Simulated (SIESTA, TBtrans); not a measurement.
# 1,3-propanediamine between adatoms on two Ag(111) faces, 3 x 3 cell: electron transport

A study of how the conductance of 1,3-propanediamine between adatoms on two Ag(111) faces, 3 x 3 cell changes with the level of theory. The current runs along the third cell vector; the first and last atoms are layers of the leads.

Method: PBE, numerical atomic orbitals (DZP), PseudoDojo norm-conserving files converted to PSML; other levels are named step by step, in the first sound run; inputs show where later runs differ, in SIESTA 5.4.2 and TBtrans 5.4.2.

## 1. The starting structure

The cell holds 89 atoms: 74 Ag, 10 H, 2 N and 3 C. Cell: a = 8.803 Å, b = 8.803 Å, c = 29.888 Å, α = 90.0°, β = 90.0°, γ = 60.0°. Regions: left electrode layer, 27 atoms (27 Ag); scattering region, 35 atoms (20 Ag, 10 H, 2 N and 3 C); right electrode layer, 27 atoms (27 Ag). The structure's axis is c.

Coordinates:

```cif
data_structure
_symmetry_space_group_name_H-M 'P 1'
_symmetry_Int_Tables_number 1
_cell_length_a 8.8035
_cell_length_b 8.8035
_cell_length_c 29.8875
_cell_angle_alpha 90.000
_cell_angle_beta 90.000
_cell_angle_gamma 60.000
_cell_volume 2005.99
loop_
_atom_site_label
_atom_site_type_symbol
_atom_site_fract_x
_atom_site_fract_y
_atom_site_fract_z
_atom_site_occupancy
Ag1 Ag 0.00000 0.00000 0.04008 1
Ag2 Ag 0.00000 0.33333 0.04008 1
Ag3 Ag 0.00000 0.66667 0.04008 1
Ag4 Ag 0.33333 0.00000 0.04008 1
Ag5 Ag 0.33333 0.33333 0.04008 1
Ag6 Ag 0.33333 0.66667 0.04008 1
Ag7 Ag 0.66667 0.00000 0.04008 1
Ag8 Ag 0.66667 0.33333 0.04008 1
Ag9 Ag 0.66667 0.66667 0.04008 1
Ag10 Ag 0.11111 0.11111 0.12025 1
Ag11 Ag 0.11111 0.44444 0.12025 1
Ag12 Ag 0.11111 0.77778 0.12025 1
Ag13 Ag 0.44444 0.11111 0.12025 1
Ag14 Ag 0.44444 0.44444 0.12025 1
Ag15 Ag 0.44444 0.77778 0.12025 1
Ag16 Ag 0.77778 0.11111 0.12025 1
Ag17 Ag 0.77778 0.44444 0.12025 1
Ag18 Ag 0.77778 0.77778 0.12025 1
Ag19 Ag 0.22222 0.22222 0.20042 1
Ag20 Ag 0.22222 0.55556 0.20042 1
Ag21 Ag 0.22222 0.88889 0.20042 1
Ag22 Ag 0.55556 0.22222 0.20042 1
Ag23 Ag 0.55556 0.55556 0.20042 1
Ag24 Ag 0.55556 0.88889 0.20042 1
Ag25 Ag 0.88889 0.22222 0.20042 1
Ag26 Ag 0.88889 0.55556 0.20042 1
Ag27 Ag 0.88889 0.88889 0.20042 1
Ag28 Ag 0.33333 0.33333 0.27257 1
H29 H 0.33203 0.14706 0.33726 1
H30 H 0.14706 0.33202 0.33726 1
N31 N 0.27978 0.27978 0.33730 1
H32 H 0.47624 0.27581 0.37730 1
H33 H 0.27581 0.47624 0.37730 1
C34 C 0.33346 0.33346 0.37773 1
H35 H 0.33408 0.13346 0.41983 1
H36 H 0.13347 0.33407 0.41983 1
C37 C 0.27654 0.27653 0.41983 1
C38 C 0.33346 0.33345 0.46194 1
H39 H 0.27581 0.47624 0.46237 1
H40 H 0.47624 0.27581 0.46237 1
N41 N 0.27978 0.27978 0.50236 1
H42 H 0.14706 0.33202 0.50240 1
H43 H 0.33203 0.14706 0.50240 1
Ag44 Ag 0.33333 0.33333 0.56710 1
Ag45 Ag 0.11111 0.11111 0.63925 1
Ag46 Ag 0.11111 0.44444 0.63925 1
Ag47 Ag 0.11111 0.77778 0.63925 1
Ag48 Ag 0.44444 0.11111 0.63925 1
Ag49 Ag 0.44444 0.44444 0.63925 1
Ag50 Ag 0.44444 0.77778 0.63925 1
Ag51 Ag 0.77778 0.11111 0.63925 1
Ag52 Ag 0.77778 0.44444 0.63925 1
Ag53 Ag 0.77778 0.77778 0.63925 1
Ag54 Ag 0.22222 0.22222 0.71941 1
Ag55 Ag 0.22222 0.55556 0.71941 1
Ag56 Ag 0.22222 0.88889 0.71941 1
Ag57 Ag 0.55556 0.22222 0.71941 1
Ag58 Ag 0.55556 0.55556 0.71941 1
Ag59 Ag 0.55556 0.88889 0.71941 1
Ag60 Ag 0.88889 0.22222 0.71941 1
Ag61 Ag 0.88889 0.55556 0.71941 1
Ag62 Ag 0.88889 0.88889 0.71941 1
Ag63 Ag 0.00000 0.00000 0.79958 1
Ag64 Ag 0.00000 0.33333 0.79958 1
Ag65 Ag 0.00000 0.66667 0.79958 1
Ag66 Ag 0.33333 0.00000 0.79958 1
Ag67 Ag 0.33333 0.33333 0.79958 1
Ag68 Ag 0.33333 0.66667 0.79958 1
Ag69 Ag 0.66667 0.00000 0.79958 1
Ag70 Ag 0.66667 0.33333 0.79958 1
Ag71 Ag 0.66667 0.66667 0.79958 1
Ag72 Ag 0.11111 0.11111 0.87975 1
Ag73 Ag 0.11111 0.44444 0.87975 1
Ag74 Ag 0.11111 0.77778 0.87975 1
Ag75 Ag 0.44444 0.11111 0.87975 1
Ag76 Ag 0.44444 0.44444 0.87975 1
Ag77 Ag 0.44444 0.77778 0.87975 1
Ag78 Ag 0.77778 0.11111 0.87975 1
Ag79 Ag 0.77778 0.44444 0.87975 1
Ag80 Ag 0.77778 0.77778 0.87975 1
Ag81 Ag 0.22222 0.22222 0.95992 1
Ag82 Ag 0.22222 0.55556 0.95992 1
Ag83 Ag 0.22222 0.88889 0.95992 1
Ag84 Ag 0.55556 0.22222 0.95992 1
Ag85 Ag 0.55556 0.55556 0.95992 1
Ag86 Ag 0.55556 0.88889 0.95992 1
Ag87 Ag 0.88889 0.22222 0.95992 1
Ag88 Ag 0.88889 0.55556 0.95992 1
Ag89 Ag 0.88889 0.88889 0.95992 1
```

## 2. The electrode

First the electrode alone: a periodic run of one principal layer, saved for the self-energies. Its Fermi level is the reference for all that follows.

The input, ELEC.fdf:

```
SystemLabel ELEC
NumberOfAtoms 27
NumberOfSpecies 4
%block ChemicalSpeciesLabel
  1 47 Ag
  2 1 H
  3 7 N
  4 6 C
%endblock ChemicalSpeciesLabel
LatticeConstant 1.0 Ang
%block LatticeVectors
  8.803479 0.000000 0.000000
  4.401740 7.624037 0.000000
  0.000000 0.000000 7.188011
%endblock LatticeVectors
AtomicCoordinatesFormat Ang
%block AtomicCoordinatesAndAtomicSpecies
  0.000000 0.000000 1.198002 1
  1.467247 2.541346 1.198002 1
  2.934493 5.082691 1.198002 1
  2.934493 0.000000 1.198002 1
  4.401740 2.541346 1.198002 1
  5.868986 5.082691 1.198002 1
  5.868986 0.000000 1.198002 1
  7.336233 2.541346 1.198002 1
  8.803479 5.082691 1.198002 1
  1.467247 0.847115 3.594005 1
  2.934493 3.388461 3.594005 1
  4.401740 5.929806 3.594005 1
  4.401740 0.847115 3.594005 1
  5.868986 3.388461 3.594005 1
  7.336233 5.929806 3.594005 1
  7.336233 0.847115 3.594005 1
  8.803479 3.388461 3.594005 1
  10.270726 5.929806 3.594005 1
  2.934493 1.694230 5.990009 1
  4.401740 4.235576 5.990009 1
  5.868986 6.776922 5.990009 1
  5.868986 1.694230 5.990009 1
  7.336233 4.235576 5.990009 1
  8.803479 6.776922 5.990009 1
  8.803479 1.694230 5.990009 1
  10.270726 4.235576 5.990009 1
  11.737973 6.776922 5.990009 1
%endblock AtomicCoordinatesAndAtomicSpecies
XC.Functional GGA
XC.Authors PBE
PAO.BasisSize DZP
PAO.EnergyShift 0.01 Ry
PAO.SplitNorm 0.15
Mesh.Cutoff 300 Ry
ElectronicTemperature 300 K
Spin non-polarized
MaxSCFIterations 200
SCF.MustConverge true
SCF.DM.Tolerance 0.0001
SCF.H.Tolerance 0.001 eV
SCF.Mixer.Method Pulay
SCF.Mixer.Weight 0.05
SCF.Mixer.History 10
WriteMullikenPop 1
%block kgrid.MonkhorstPack
  4 0 0 0.0
  0 4 0 0.0
  0 0 14 0.0
%endblock kgrid.MonkhorstPack
Diag.ParallelOverK true
TS.HS.Save true
TS.DE.Save true
```

On the command line:

```
> OMP_NUM_THREADS=1 mpirun -n 4 siesta ELEC.fdf > dzp.lead.out
```

What it wrote:

```text
[set-up: chosen lines alone; mixer, timer, moment and ruler lines and repeats of a warning are left out throughout]
                           *  WELCOME TO SIESTA  *
reinit: Reading from file ELEC.fdf
reinit: System Label: ELEC
Semicore shell(s) with  8 electrons included in the valence for Ag
%block PAO.Basis                 # Define Basis set
# WARNING: This information might be incomplete!
Ag                    5                    # Species label, number of l-shells
 n=4   0   1                         # n, l, Nzeta
   2.481
   1.000
 n=5   0   2                         # n, l, Nzeta
   6.899      5.057
   1.000      1.000
 n=4   1   1                         # n, l, Nzeta
   2.799
   1.000
 n=5   1   1                         # n, l, Nzeta
   6.899
   1.000
 n=4   2   2                         # n, l, Nzeta
   4.369      2.859
   1.000      1.000
H                     1                    # Species label, number of l-shells
 n=1   0   2 P   1                   # n, l, Nzeta, Polarization, NzetaPol
   5.233      3.529
   1.000      1.000
N                     2                    # Species label, number of l-shells
 n=2   0   2                         # n, l, Nzeta
   3.944      2.617
   1.000      1.000
 n=2   1   2 P   1                   # n, l, Nzeta, Polarization, NzetaPol
   4.781      3.167
   1.000      1.000
C                     2                    # Species label, number of l-shells
 n=2   0   2                         # n, l, Nzeta
   4.484      3.048
   1.000      1.000
 n=2   1   2 P   1                   # n, l, Nzeta, Polarization, NzetaPol
   5.436      3.692
   1.000      1.000
%endblock PAO.Basis
siesta: System type = bulk
initatomlists: Number of atoms, orbitals, and projectors:     27   513   486
redata: Spin configuration                          = none
redata: Mesh Cutoff                                 =   300.0000 Ry
redata: Max. number of SCF Iter                     =      200
Total number of electrons:   513.000000
siesta: k-grid: Number of k-points = 124
Attempting to read DM from file... Failed...
InitMesh: MESH = 80 x 80 x 80 = 512000
InitMesh: Mesh cutoff (required, used) =   300.000   304.307 Ry
[...]
iscf     Eharris(eV)        E_KS(eV)     FreeEng(eV)     dDmax    Ef(eV) dHmax(eV)
   scf:    1  -113490.565875  -113745.618440  -113745.649435  1.348022 -0.297098 13.178174
   scf:    2  -113805.697556  -113776.402148  -113776.429176  0.179112 -0.591926 11.364503
   scf:    3  -113899.575202  -113862.555755  -113862.575994  0.856487 -1.971207  0.553340
   scf:    4  -113860.385913  -113861.917160  -113861.936144  0.086342 -2.135442  0.998145
   scf:    5  -113863.091012  -113862.679630  -113862.700105  0.110017 -2.174027  0.153394
   scf:    6  -113862.673597  -113862.686042  -113862.706696  0.010924 -2.133110  0.087579
   scf:    7  -113862.690194  -113862.688203  -113862.708831  0.001418 -2.135108  0.066568
   scf:    8  -113862.689049  -113862.688631  -113862.709251  0.000418 -2.135389  0.061892
   scf:    9  -113862.692566  -113862.691309  -113862.711844  0.004404 -2.140502  0.002540
mix: Pulay -- inversion failed, > SVD [rank/size] 3 / 8
   scf:   10  -113862.691317  -113862.691313  -113862.711847  0.000055 -2.140695  0.001316
   scf:   11  -113862.691314  -113862.691314  -113862.711848  0.000016 -2.140700  0.001166
   scf:   12  -113862.691315  -113862.691314  -113862.711848  0.000016 -2.140686  0.001101
   scf:   13  -113862.691320  -113862.691317  -113862.711849  0.000111 -2.140726  0.000035
   scf:   14  -113862.691317  -113862.691317  -113862.711849  0.000001 -2.140726  0.000032
SCF Convergence by DM+H criterion
max |DM_out - DM_in|         :     0.0000005814
max |H_out - H_in|      (eV) :     0.0000322495
SCF cycle converged after 14 iterations
[...]
siesta: E_KS(eV) =          -113862.6913
[...]
Max    0.004769    constrained
[...]
siesta: Final energy (eV):
siesta:  Band Struct. =  -16264.603483
siesta:       Kinetic =   38908.232944
siesta:       Hartree =   26826.377170
siesta:         Edftu =       0.000000
siesta:       Eso     =       0.000000
siesta:    Ext. field =       0.000000
siesta:         Exch. =  -16076.765869
siesta:         Corr. =    -930.700429
siesta:     Bulk bias =       0.000000
siesta:   Exch.-corr. =  -17007.466298
siesta:  Ion-electron =  -94591.331994
siesta:       Ion-ion =  -67998.503140
siesta:       Ekinion =       0.000000
siesta: D3 dispersion =       0.000000
siesta:         Total = -113862.691317
siesta:         Fermi =      -2.140726
[...]
WARNING: BASIS_ENTHALPY and BASIS_HARRIS_ENTHALPY files are deprecated. They will be removed in future releases.
[...]
Mulliken Atomic Populations:
Atom #   charge [q] valence [e]  Species
     1    -0.000018   19.000018  Ag
     2    -0.000019   19.000019  Ag
     3    -0.000019   19.000019  Ag
     4    -0.000019   19.000019  Ag
     5     0.000092   18.999908  Ag
     6    -0.000019   19.000019  Ag
     7    -0.000019   19.000019  Ag
     8    -0.000019   19.000019  Ag
     9     0.000123   18.999877  Ag
    10    -0.000256   19.000256  Ag
    11     0.000174   18.999826  Ag
    12    -0.000256   19.000256  Ag
    13     0.000174   18.999826  Ag
    14     0.000174   18.999826  Ag
    15     0.000075   18.999925  Ag
    16    -0.000256   19.000256  Ag
    17     0.000075   18.999925  Ag
    18     0.000075   18.999925  Ag
    19     0.000029   18.999971  Ag
    20     0.000029   18.999971  Ag
    21    -0.000067   19.000067  Ag
    22     0.000029   18.999971  Ag
    23     0.000018   18.999982  Ag
    24     0.000018   18.999982  Ag
    25    -0.000067   19.000067  Ag
    26     0.000018   18.999982  Ag
    27    -0.000067   19.000067  Ag
--------------------
 Total    -0.000000
[...]
Job completed
Job completed
```

Run time: 4.3 min. Hardware: 4 MPI ranks of Arm Neoverse V1, shared host; peak memory 1.1 GiB.

Numbers from this step:

| Property | Result |
| --- | --- |
| free energy | -113862.7118 eV |
| Fermi energy | -2.141 eV |
| orbitals | 513 |
| largest coupling past the next principal layer | 0 eV |

SIESTA lists orbital radii in bohr. The longest on the lead's atoms, 6.90 bohr, is 3.65 Å, so two such orbitals overlap up to 7.30 Å; the nearest atoms of layers two apart are 9.73 Å apart. The projectors of the pseudopotentials let the Hamiltonian reach a little farther than the overlap.

The open system couples each principal layer to its neighbours alone. The stored Hamiltonian has no element past the next layer.

(Continued in part 2 of 3.)

[Logs are printed without paths, hosts, clocks, repeated set-up lines and the standing remarks that a program may print on its own settings, such as how far it seeks lower states.]

[Hosts, paths, dates, database ids (printed as entryN), source tags and the programs' standing remarks are cut or masked in the printed files.]

[The hand estimate by Mott's formula is printed only where it lies within 25 % of the full integral.]
